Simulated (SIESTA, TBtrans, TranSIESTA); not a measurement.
# Transport through Cr chain with one bond drawn out by 1.4 Å, part 2 of 5

Wanted: T(E) and the current-voltage curve of Cr chain with one bond drawn out by 1.4 Å. The current runs along the third cell vector; the first and last atoms are layers of the leads.

SIESTA 5.4.2, TranSIESTA 5.4.2 and TBtrans 5.4.2; PBEsol, numerical atomic orbitals (DZP), PseudoDojo norm-conserving files converted to PSML; Green functions with half-infinite leads (the session's first sound run).

So far. Step 2 (The electrode): SIESTA lists orbital radii in bohr. The longest on the lead's atoms, 7.46 bohr, is 3.95 Å, so two such orbitals overlap up to 7.90 Å; the nearest atoms of layers two apart are 12.00 Å apart. The projectors of the pseudopotentials let the Hamiltonian reach a little farther than the overlap.

## Step 3: The junction at zero bias (continued)

Level of this step: PBEsol, numerical atomic orbitals (DZP), PseudoDojo norm-conserving files converted to PSML; open system by non-equilibrium Green functions (TranSIESTA).

Mulliken moment by atom:

```csv
atom,Mulliken moment (μB)
Cr1,5.05
Cr2,5.05
Cr3,5.05
Cr4,5.07
Cr5,5.18
Cr6,5.08
Cr7,5.08
Cr8,5.18
Cr9,5.07
Cr10,5.05
Cr11,5.05
Cr12,5.05
```

The open region is not held to a fixed charge; it ends 0.016 electron under neutrality, which is small. The largest force on an atom between the electrode layers and over 3 Å from them is 2.4 eV/Å, so this geometry lies well off its minimum at this level.

## Step 4: T(E) at 0 V

This step: PBEsol, numerical atomic orbitals (DZP), PseudoDojo norm-conserving files converted to PSML; open system by non-equilibrium Green functions (TBtrans 5.4.2).

With the Hamiltonian fixed, the transmission follows on an energy grid along the real axis; no further self-consistency is needed.

TBT.fdf reads:

```
TS.Voltage 0 eV
%block TBT.k
  1 0 0 0.0
  0 1 0 0.0
  0 0 1 0.0
%endblock TBT.k
%block TBT.Contour.line
  from -2.0125 eV to 2.0125 eV
  delta 0.025 eV
  method mid-rule
%endblock TBT.Contour.line
TBT.T.Bulk true
TBT.DOS.Gf true
TBT.T.Eig 3
TBT.Elecs.Eta 0.0001 eV
TBT.DOS.A true
TBT.Current.Orb true
%include DEV.fdf
```

Started as:

```
> OMP_NUM_THREADS=1 mpirun -n 4 tbtrans TBT.fdf > main.tbt0.out
```

The log of the run:

```text
[set-up: chosen lines alone; mixer, timer, moment and ruler lines and repeats of a warning are left out throughout]
                           *  WELCOME TO TBtrans  *
reinit: Reading from file TBT.fdf
reinit: System Label: DEV
tbt: Number of transport k-points = 1
tbt: Electronic temperature (reference)             =  300.0000 K
tbt: No applied bias
tbt:           >> Electrodes <<
tbt: >> Left
tbt:   Chemical shift                               =    0.000000 eV
tbt:   Electronic temperature                       =  300.000000 K
tbt:   Electrode self-energy imaginary Eta          =  0.1000E-03 eV
tbt: >> Right
tbt:   Chemical shift                               =    0.000000 eV
tbt:   Electronic temperature                       =  300.000000 K
tbt:   Electrode self-energy imaginary Eta          =  0.1000E-03 eV
ts:              >> TBtrans contour <<
 Left principal cell is perfect!
 Right principal cell is perfect!
Region (4): [A]-device
  [ 5 -- 8 ]
  [ 1 -- 4 ]
  [ 5 -- 7 ]
  [ 9 -- 12 ]
  [ 6 -- 8 ]
Region (3): [TRI] device region
tbt: [memory] sum of electrode and sparse: 1.025 MB
tbt: Estimated file size of DEV.TBT_UP.nc: 2.598 MB
[...]
Currents (ensure entire Fermi function window):
Left -> Right, V [V] / I [A]:  0.00000     V /  0.00000     A
Left -> Right, V [V] / P [W]:  0.00000     V /  0.00000     W
[...]
tbt: Estimated file size of DEV.TBT_DN.nc: 2.598 MB
[...]
Currents (ensure entire Fermi function window):
Left -> Right, V [V] / I [A]:  0.00000     V /  0.00000     A
Left -> Right, V [V] / P [W]:  0.00000     V /  0.00000     W
```

Wall time 3.5 s (4 MPI ranks of Intel Xeon Platinum 8375C at 2.90GHz (Ice Lake), shared host); peak memory 0.18 GiB.

This step gave:

```yaml
transmission_of_spin_up: 1.146
transmission_of_spin_down: 0.6215
open_channels_spin_up: 2.998
open_channels_spin_down: 0.9997
conductance: 0.8831 G₀
thermopower: -4.447 μV/K
```

Each spin. Table of transmission by energy, zero at the Fermi level:

```csv
energy (eV),up,down
-2.000,0.386,0.00128
-1.900,0.424,0.00763
-1.800,0.462,0.0185
-1.700,0.500,0.0354
-1.600,0.536,0.0592
-1.500,0.570,0.0902
-1.400,0.602,0.128
-1.300,0.632,0.169
-1.200,0.660,0.214
-1.100,0.688,0.258
-1.000,0.715,0.300
-0.900,0.743,0.340
-0.800,0.771,0.378
-0.700,0.801,0.412
-0.600,0.836,0.445
-0.500,0.877,0.475
-0.400,0.928,0.505
-0.300,1.000,0.534
-0.225,1.09,0.556
-0.200,0.974,0.563
-0.100,1.06,0.592
0.000,1.15,0.622
0.100,1.22,0.652
0.125,1.22,0.659
0.200,0.854,0.683
0.300,0.875,0.714
0.400,0.896,0.746
0.500,0.916,0.777
0.600,0.935,0.809
0.700,0.952,0.839
0.800,0.968,0.868
0.900,1.08,0.893
1.000,1.21,0.917
1.100,1.31,0.940
1.200,1.37,0.961
1.300,1.42,0.978
1.400,1.45,0.992
1.500,1.47,1.00
1.575,1.47,1.00
1.600,1.47,1.00
1.700,1.46,1.00
1.800,1.44,1.00
1.900,1.40,0.995
2.000,1.35,0.988
```

Mulliken DOS an atom, spin up over height of the atomic layer and energy from the Fermi level.

Ten even steps from '0' (0.08 states/eV) to '9' (3.71 states/eV), each cell a mean:
```
1111
1111
1111
1111
1111
1111
0000
0000
0000
0000
2222
2222
6446
3443
1441
2882
8778
9559
5445
2332
3223
4224
```
Columns: height of the atomic layer (Å) from 10.8 to 19.4 (not evenly spaced); rows upwards: energy from the Fermi level (eV) from -2 to 2.

Mulliken DOS an atom, spin down over height of the atomic layer and energy from the Fermi level.

Ten even steps from '_' (0.06 states/eV) to '@' (2.05 states/eV), each cell a mean:
```
==++++==
**++++**
##++++##
@@====@@
@@----@@
%%::::%%
--....--
________
________
________
________
________
________
________
________
________
________
________
..____..
________
________
________
```
Columns: height of the atomic layer (Å) from 10.8 to 19.4 (not evenly spaced); rows upwards: energy from the Fermi level (eV) from -2 to 2.

Each spin. Table of open channels of the lead by energy, zero at the Fermi level:

```csv
energy (eV),up,down
-2.000,4.00,0.998
-1.900,4.00,0.999
-1.800,4.00,0.999
-1.700,4.00,0.999
-1.600,4.00,0.999
-1.500,4.00,0.999
-1.400,5.99,1.000
-1.300,5.99,1.000
-1.200,5.99,1.000
-1.100,5.99,1.000
-1.000,5.99,1.000
-0.900,5.99,1.000
-0.800,5.99,1.000
-0.700,4.00,1.000
-0.600,4.00,1.000
-0.500,4.00,1.000
-0.400,4.00,1.000
-0.300,4.00,1.000
-0.200,3.00,1.000
-0.100,3.00,1.000
0.000,3.00,1.000
0.100,3.00,1.000
0.200,1.85,1.000
0.300,1.000,1.000
0.400,1.000,1.000
0.500,1.000,1.000
0.600,1.000,1.000
0.700,1.000,1.000
0.800,1.000,2.99
0.900,3.00,3.99
1.000,3.00,4.00
1.100,3.00,4.00
1.200,3.00,4.00
1.300,3.00,4.00
1.400,3.00,4.00
1.500,3.00,4.00
1.600,3.00,4.00
1.700,3.00,4.00
1.800,3.00,4.00
1.900,3.00,4.00
2.000,3.00,4.00
```

The density of states has structure finer than the step of the table below, so its rows give means over 0.2 eV, whole bins alone (the curve runs from -2 to 2 eV). Peaks (eV: height): up -1.10: 12.4, -0.65: 6.48, -0.23: 11.6; down 1.35: 6.10.

Each spin; device region. Table of density of states by energy, zero at the Fermi level; means over each step; values in states/eV:

```csv
energy (eV),up,down
-1.8,4.92,0.585
-1.6,4.40,0.820
-1.4,6.52,0.953
-1.2,11.4,0.985
-1.0,11.5,0.945
-0.8,7.08,0.870
-0.6,5.04,0.789
-0.4,6.51,0.716
-0.2,6.41,0.657
0.0,3.95,0.611
0.2,1.99,0.580
0.4,0.461,0.560
0.6,0.468,0.551
0.8,0.701,1.81
1.0,2.00,4.40
1.2,2.35,5.77
1.4,2.45,6.01
1.6,2.48,5.44
1.8,2.46,4.70
```

The eigenchannel transmission by energy, zero at the Fermi level:

```csv
energy (eV),channel 1 up,channel 2 up,channel 3 up,channel 1 down,channel 2 down
-2.0000,0.384,0.00103,4.3e-4,0.00128,7.5e-13
-1.7500,0.474,0.00266,0.00220,0.0261,6.7e-13
-1.5000,0.552,0.00622,0.00622,0.0902,6.0e-13
-1.2500,0.611,0.0131,0.0131,0.191,5.5e-13
-1.0000,0.654,0.0232,0.0232,0.300,5.0e-13
-0.7500,0.691,0.0376,0.0376,0.395,4.6e-13
-0.5000,0.727,0.0600,0.0600,0.475,4.2e-13
-0.2500,0.751,0.111,0.0989,0.548,4.0e-13
0.0000,0.810,0.168,0.168,0.622,3.9e-13
0.2500,0.864,2.5e-8,2.5e-8,0.698,4.4e-13
0.5000,0.916,7.4e-10,7.4e-10,0.777,7.2e-13
0.7500,0.960,3.1e-9,3.1e-9,0.854,1.5e-5
1.0000,0.992,0.110,0.110,0.915,9.8e-4
1.2500,0.999,0.200,0.200,0.966,0.00186
1.5000,0.969,0.248,0.248,0.996,0.00186
1.7500,0.886,0.282,0.282,0.998,0.00444
2.0000,0.725,0.314,0.314,0.979,0.00769
```

The conductance is 0.883 G0. The largest eigenchannels at the Fermi level pass 0.81, 0.62, 0.17 and 0.17. By hand: With G0 = 2e²/h = 77.48 µS, G = 0.883 × 77.48 µS = 68.4 µS, a resistance of 14.6 kΩ. Mott's formula S = −(π²k²T/3e) d ln T/dE has the factor 7.33 µV/K × eV at 300 K; T(−0.05 eV) = 1.709 and T(+0.05 eV) = 1.826 give a slope of 0.665 per eV and S ≈ -4.87 µV/K, against -4.45 from the full integral. The shot noise follows from the channels: F = ΣT(1 − T)/ΣT = 0.669 / 1.77 = 0.38.

## Step 5: The open system under bias, case first run, bias 0.3 V

This step: PBEsol, numerical atomic orbitals (DZP), PseudoDojo norm-conserving files converted to PSML; open system by non-equilibrium Green functions (TranSIESTA 5.4.2).

The lower lead's level is set to +0.15 eV and the upper one's to -0.15 eV. The run starts from the density of the voltage before, since a large jump in bias often fails to converge.

DEV.fdf reads:

```
SystemLabel DEV
NumberOfAtoms 12
NumberOfSpecies 1
%block ChemicalSpeciesLabel
  1 24 Cr
%endblock ChemicalSpeciesLabel
LatticeConstant 1.0 Ang
%block LatticeVectors
  9.000000 0.000000 0.000000
  0.000000 9.000000 0.000000
  0.000000 0.000000 30.200000
%endblock LatticeVectors
AtomicCoordinatesFormat Ang
%block AtomicCoordinatesAndAtomicSpecies
  4.500000 4.500000 1.200000 1
  4.500000 4.500000 3.600000 1
  4.500000 4.500000 6.000000 1
  4.500000 4.500000 8.400000 1
  4.500000 4.500000 10.800000 1
  4.500000 4.500000 13.200000 1
  4.500000 4.500000 17.000000 1
  4.500000 4.500000 19.400000 1
  4.500000 4.500000 21.800000 1
  4.500000 4.500000 24.200000 1
  4.500000 4.500000 26.600000 1
  4.500000 4.500000 29.000000 1
%endblock AtomicCoordinatesAndAtomicSpecies
%block DM.InitSpin
  1 4.00
  2 4.00
  3 4.00
  4 4.00
  5 4.00
  6 4.00
  7 4.00
  8 4.00
  9 4.00
  10 4.00
  11 4.00
  12 4.00
%endblock DM.InitSpin
XC.Functional GGA
XC.Authors PBEsol
PAO.BasisSize DZP
PAO.EnergyShift 0.01 Ry
PAO.SplitNorm 0.15
Mesh.Cutoff 300 Ry
ElectronicTemperature 300 K
Spin polarized
MaxSCFIterations 120
SCF.MustConverge true
SCF.DM.Tolerance 0.002
SCF.H.Tolerance 0.03 eV
TS.SCF.DM.Tolerance 0.0001
TS.SCF.H.Tolerance 3.675e-04 Ry
SCF.Mixer.Method Pulay
SCF.Mixer.Weight 0.05
SCF.Mixer.History 4
WriteMullikenPop 1
%block kgrid.MonkhorstPack
  1 0 0 0.0
  0 1 0 0.0
  0 0 5 0.0
%endblock kgrid.MonkhorstPack
%block TS.Elecs
  Left
  Right
%endblock TS.Elecs
%block TS.Elec.Left
  HS ELEC.TSHS
  DM-init bulk
  chemical-potential Left
  semi-inf-direction -A3
  electrode-position 1
  bulk true
  Eta 0.0001 eV
  Out-of-core true
  tbt.Out-of-core false
%endblock TS.Elec.Left
%block TS.Elec.Right
  HS ELEC.TSHS
  DM-init bulk
  chemical-potential Right
  semi-inf-direction +A3
  electrode-position end -1
  bulk true
  Eta 0.0001 eV
  Out-of-core true
  tbt.Out-of-core false
%endblock TS.Elec.Right
%block TS.ChemPots
  Left
  Right
%endblock TS.ChemPots
%block TS.ChemPot.Left
  mu V/2
  contour.eq
    begin
      C-Left
      T-Left
    end
%endblock TS.ChemPot.Left
%block TS.Contour.C-Left
  part circle
  from -90.0 eV + V/2 to -10 kT + V/2
  points 40
  method g-legendre
%endblock TS.Contour.C-Left
%block TS.Contour.T-Left
  part tail
  from prev to inf
  points 10
  method g-fermi
%endblock TS.Contour.T-Left
%block TS.ChemPot.Right
  mu -V/2
  contour.eq
    begin
      C-Right
      T-Right
    end
%endblock TS.ChemPot.Right
%block TS.Contour.C-Right
  part circle
  from -90.0 eV - V/2 to -10 kT - V/2
  points 40
  method g-legendre
%endblock TS.Contour.C-Right
%block TS.Contour.T-Right
  part tail
  from prev to inf
  points 10
  method g-fermi
%endblock TS.Contour.T-Right
TS.Elecs.Neglect.Principal true
TS.Contours.Eq.Pole 2.5 eV
%block TS.Contours.nEq
  neq
%endblock TS.Contours.nEq
%block TS.Contour.nEq.neq
  part line
  from -|V|/2 - 5 kT to |V|/2 + 5 kT
  delta 0.02 eV
  method mid-rule
%endblock TS.Contour.nEq.neq
SaveElectrostaticPotential true
DM.UseSaveDM true
SolutionMethod transiesta
TS.Voltage 0.3 eV
TS.SCF.dQ.Converge false
TS.Contours.nEq.Eta 0.005 eV
```

Started as:

```
> OMP_NUM_THREADS=1 mpirun -n 4 siesta DEV.fdf > main.scf0.3.out
```

The log of the run:

```text
[set-up: chosen lines alone; mixer, timer, moment and ruler lines and repeats of a warning are left out throughout]
                           *  WELCOME TO SIESTA  *
reinit: Reading from file DEV.fdf
reinit: System Label: DEV
Semicore shell(s) with  8 electrons included in the valence for Cr
# WARNING: This information might be incomplete!
siesta: System type = chain
initatomlists: Number of atoms, orbitals, and projectors:     12   228   216
redata: Spin configuration                          = collinear
redata: Mesh Cutoff                                 =   300.0000 Ry
redata: Max. number of SCF Iter                     =      120
Total number of electrons:   168.000000
siesta: k-grid: Number of k-points = 3
ts: Voltage                                         =    0.3000 Volts
ts: Electronic temperature                          =  300.000000 K
ts: Solution method                                 =    BTD
ts:           >> Electrodes <<
ts: >> Left
ts:   Semi-infinite direction for electrode         = negative wrt. E3
ts:   Chemical shift                                =    0.150000 eV
ts:   Electronic temperature                        =  300.000000 K
ts:   Bulk H, S in electrode region                 =    T
ts: >> Right
ts:   Semi-infinite direction for electrode         = positive wrt. E3
ts:   Chemical shift                                =   -0.150000 eV
ts:   Electronic temperature                        =  300.000000 K
ts:   Bulk H, S in electrode region                 =    T
ts:            >> Residual contour <<
ts:    Number of poles                              =   16
ts:    Number of poles                              =   16
ts:          >> Equilibrium contour <<
ts:         >> non-Equilibrium contour <<
 Left principal cell is perfect!
 Right principal cell is perfect!
Attempting to read DM, EDM from TSDE file... Succeeded...
                     *  WELCOME TO TRANSIESTA  *
InitMesh: MESH = 96 x 96 x 320 = 2949120
InitMesh: Mesh cutoff (required, used) =   300.000   310.305 Ry
[...]
transiesta: Charge distribution, target =    168.00000
Total charge                  [Q]  :    114.47638     53.50761    167.98400
Device                        [D]  :     37.79080     17.51008
Left                          [E1] :    37.64906     17.64263
Left                 / device [C1] :     0.46975      0.22597
Right                         [E2] :    37.64906     17.64263
Right                / device [C2] :     0.46975      0.22597
Other                         [O]  :      0.44798      0.26034
Excess charge                [dQ]  : -1.60011E-02
ts-q:         D        E1        C1        E2        C2         dQ    Qup-Qdn
ts-q:    55.269    55.292     0.717    55.292     0.626 -0.950E-01  0.610E+02
[...]
iscf     Eharris(eV)        E_KS(eV)     FreeEng(eV)     dDmax    Ef(eV) dHmax(eV)
ts-scf:    1   -36037.438073   -36039.207367   -36039.207367  0.037736 -3.201255  3.353426
ts-q:    55.411    55.292     0.692    55.292     0.711  0.106E+00  0.610E+02
ts-scf:    2   -36042.298073   -36041.146567   -36041.146567  0.044508 -3.201255  1.779184
ts-q:    55.271    55.292     0.694    55.292     0.693 -0.506E-01  0.610E+02
ts-scf:    3   -36039.155069   -36040.203989   -36040.203989  0.013369 -3.201255  0.400739
ts-q:    55.307    55.292     0.696    55.292     0.694 -0.107E-01  0.610E+02
ts-scf:    4   -36040.695291   -36040.449079   -36040.449079  0.002302 -3.201255  0.143503
ts-q:    55.290    55.292     0.695    55.292     0.692 -0.303E-01  0.610E+02
ts-scf:    5   -36040.163234   -36040.308507   -36040.308507  0.001707 -3.201255  0.114179
ts-q:    55.302    55.292     0.695    55.292     0.694 -0.164E-01  0.610E+02
ts-scf:    6   -36040.494030   -36040.400420   -36040.400420  0.001084 -3.201255  0.018010
ts-q:    55.302    55.292     0.695    55.292     0.695 -0.166E-01  0.610E+02
ts-scf:    7   -36040.396872   -36040.398653   -36040.398653  0.000335 -3.201255  0.012043
ts-q:    55.302    55.292     0.694    55.292     0.695 -0.164E-01  0.610E+02
ts-scf:    8   -36040.397581   -36040.398070   -36040.398070  0.000458 -3.201255  0.008803
ts-q:    55.302    55.292     0.694    55.292     0.695 -0.164E-01  0.610E+02
ts-scf:    9   -36040.394640   -36040.396352   -36040.396352  0.000141 -3.201255  0.007989
ts-q:    55.302    55.292     0.694    55.292     0.695 -0.166E-01  0.610E+02
ts-scf:   10   -36040.388958   -36040.392666   -36040.392666  0.000184 -3.201255  0.006631
ts-q:    55.303    55.292     0.694    55.292     0.695 -0.163E-01  0.610E+02
ts-scf:   11   -36040.392699   -36040.392657   -36040.392657  0.000212 -3.201255  0.006564
ts-q:    55.303    55.292     0.694    55.292     0.695 -0.166E-01  0.610E+02
ts-scf:   12   -36040.385516   -36040.389106   -36040.389106  0.000274 -3.201255  0.003959
ts-q:    55.303    55.292     0.694    55.292     0.695 -0.166E-01  0.610E+02
ts-scf:   13   -36040.388598   -36040.388852   -36040.388852  0.000124 -3.201255  0.003091
ts-q:    55.303    55.292     0.694    55.292     0.695 -0.165E-01  0.610E+02
ts-scf:   14   -36040.394056   -36040.391457   -36040.391457  0.000183 -3.201255  0.002659
ts-q:    55.303    55.292     0.694    55.292     0.695 -0.166E-01  0.610E+02
ts-scf:   15   -36040.390904   -36040.391184   -36040.391184  0.000124 -3.201255  0.002801
ts-q:    55.303    55.292     0.694    55.292     0.695 -0.165E-01  0.610E+02
ts-scf:   16   -36040.392355   -36040.391766   -36040.391766  0.000067 -3.201255  0.002570
SCF Convergence by DM+H criterion
max |DM_out - DM_in|         :     0.0000670349
max |H_out - H_in|      (eV) :     0.0025697639
     Q(TS) - Q(dev)          :    -0.0165376516
SCF cycle converged after 16 iterations
[...]
siesta: E_KS(eV) =           -28966.7499
[...]
Max    2.441552    constrained
[...]
Max    2.441552    constrained
[...]
transiesta: Charge distribution, target =    168.00000
Total charge                  [Q]  :    114.48084     53.50262    167.98346
Device                        [D]  :     37.79533     17.50752
Left                          [E1] :    37.64906     17.64263
Left                 / device [C1] :     0.46678      0.22753
Right                         [E2] :    37.64906     17.64263
Right                / device [C2] :     0.47264      0.22197
Other                         [O]  :      0.44798      0.26034
Excess charge                [dQ]  : -1.65377E-02
[...]
siesta: Final energy (eV):
siesta:  Band Struct. =   -5321.773966
siesta:       Kinetic =   12916.774744
siesta:       Hartree =   22332.350336
siesta:         Edftu =       0.000000
siesta:       Eso     =       0.000000
siesta:    Ext. field =       0.000000
siesta:         Exch. =   -4043.003248
siesta:         Corr. =    -251.154665
siesta:     Bulk bias =       0.000000
siesta:   Exch.-corr. =   -4294.157912
siesta:  Ion-electron =  -58501.135424
siesta:       Ion-ion =   -1420.581670
siesta:       Ekinion =       0.000000
siesta: D3 dispersion =       0.000000
siesta:         Total =  -28966.749926
ts:         E-dN  =       0.185350
ts:     Band Stru =   -1768.478891
ts:       Kinetic =    4314.712709
ts:      Ion-elec =  -56972.715228
ts:         Total =  -36040.391766
siesta:         Fermi =      -3.201255
siesta: Atomic forces (eV/Ang):
siesta:      1    0.000000   -0.000000   -0.079572
siesta:      2   -0.000000    0.000000   -0.008424
siesta:      3   -0.000000    0.000000   -0.133865
siesta:      4   -0.000000    0.000000    0.212739
siesta:      5    0.000000   -0.000000   -0.157483
siesta:      6    0.000000    0.000000    2.436124
siesta:      7   -0.000000   -0.000000   -2.441552
siesta:      8    0.000000    0.000000   -0.415013
siesta:      9    0.000000   -0.000000    0.292405
siesta:     10   -0.000000    0.000000    0.297949
siesta:     11   -0.000000    0.000000    0.007848
siesta:     12   -0.000000    0.000000   -0.103258
siesta: ----------------------------------------
siesta:    Tot    0.000000    0.000000   -0.092101
[...]
WARNING: BASIS_ENTHALPY and BASIS_HARRIS_ENTHALPY files are deprecated. They will be removed in future releases.
[...]
Mulliken Atomic Populations:
Atom #   charge [q] valence [e]      Sz [e]  Species
     1     0.000000   14.000000    5.048516  Cr
     2     0.000001   13.999999    5.048515  Cr
     3     0.002210   13.997790    5.053362  Cr
     4     0.004791   13.995209    5.069473  Cr
     5    -0.089451   14.089451    5.182405  Cr
     6     0.073955   13.926045    5.090028  Cr
     7     0.103104   13.896896    5.079123  Cr
     8    -0.084923   14.084923    5.181214  Cr
     9     0.002913   13.997087    5.074291  Cr
    10     0.003937   13.996063    5.054262  Cr
    11     0.000002   13.999998    5.048515  Cr
    12    -0.000000   14.000000    5.048516  Cr
-------------------------------------------
 Total     0.016538               60.978219
[...]
dhscf: Vacuum level (max, mean) =    0.203101    0.016972 eV
[...]
Job completed
Job completed
```

It took 25 s on 4 MPI ranks; peak memory 1.2 GiB.

Numbers from this step:

| Property | Result |
| --- | --- |
| excess charge of the open region | -0.0165 e |

Electrostatic, mean over the points within 1.5 Å of the atoms' projections. Potential energy less that at 0 V, bias 0.3 V against z:

```csv
z (Å),"potential energy less that at 0 V, bias 0.3 V (eV)"
0,0.150
1,0.148
2,0.145
3,0.143
4,0.141
5,0.140
6,0.140
7,0.144
8,0.152
9,0.148
10,0.139
11,0.122
12,0.0680
13,0.102
14,0.0967
15,0.00838
16,-0.0842
17,-0.100
18,-0.0710
19,-0.108
20,-0.140
21,-0.151
22,-0.155
23,-0.149
24,-0.143
25,-0.141
26,-0.142
27,-0.144
28,-0.146
29,-0.148
30,-0.150
```

Mulliken moment by atom:

```csv
atom,Mulliken moment (μB)
Cr1,5.05
Cr2,5.05
Cr3,5.05
Cr4,5.07
Cr5,5.18
Cr6,5.09
Cr7,5.08
Cr8,5.18
Cr9,5.08
Cr10,5.05
Cr11,5.05
Cr12,5.05
```

The open region is not held to a fixed charge; it ends 0.017 electron under neutrality, which is small.

(Continued in part 3 of 5.)

[Logs are printed without paths, hosts, clocks, repeated set-up lines and the standing remarks that a program may print on its own settings, such as how far it seeks lower states.]

[Hosts, paths, dates, database ids (printed as entryN), source tags and the programs' standing remarks are cut or masked in the printed files.]

[The hand estimate by Mott's formula is printed only where it lies within 25 % of the full integral.]
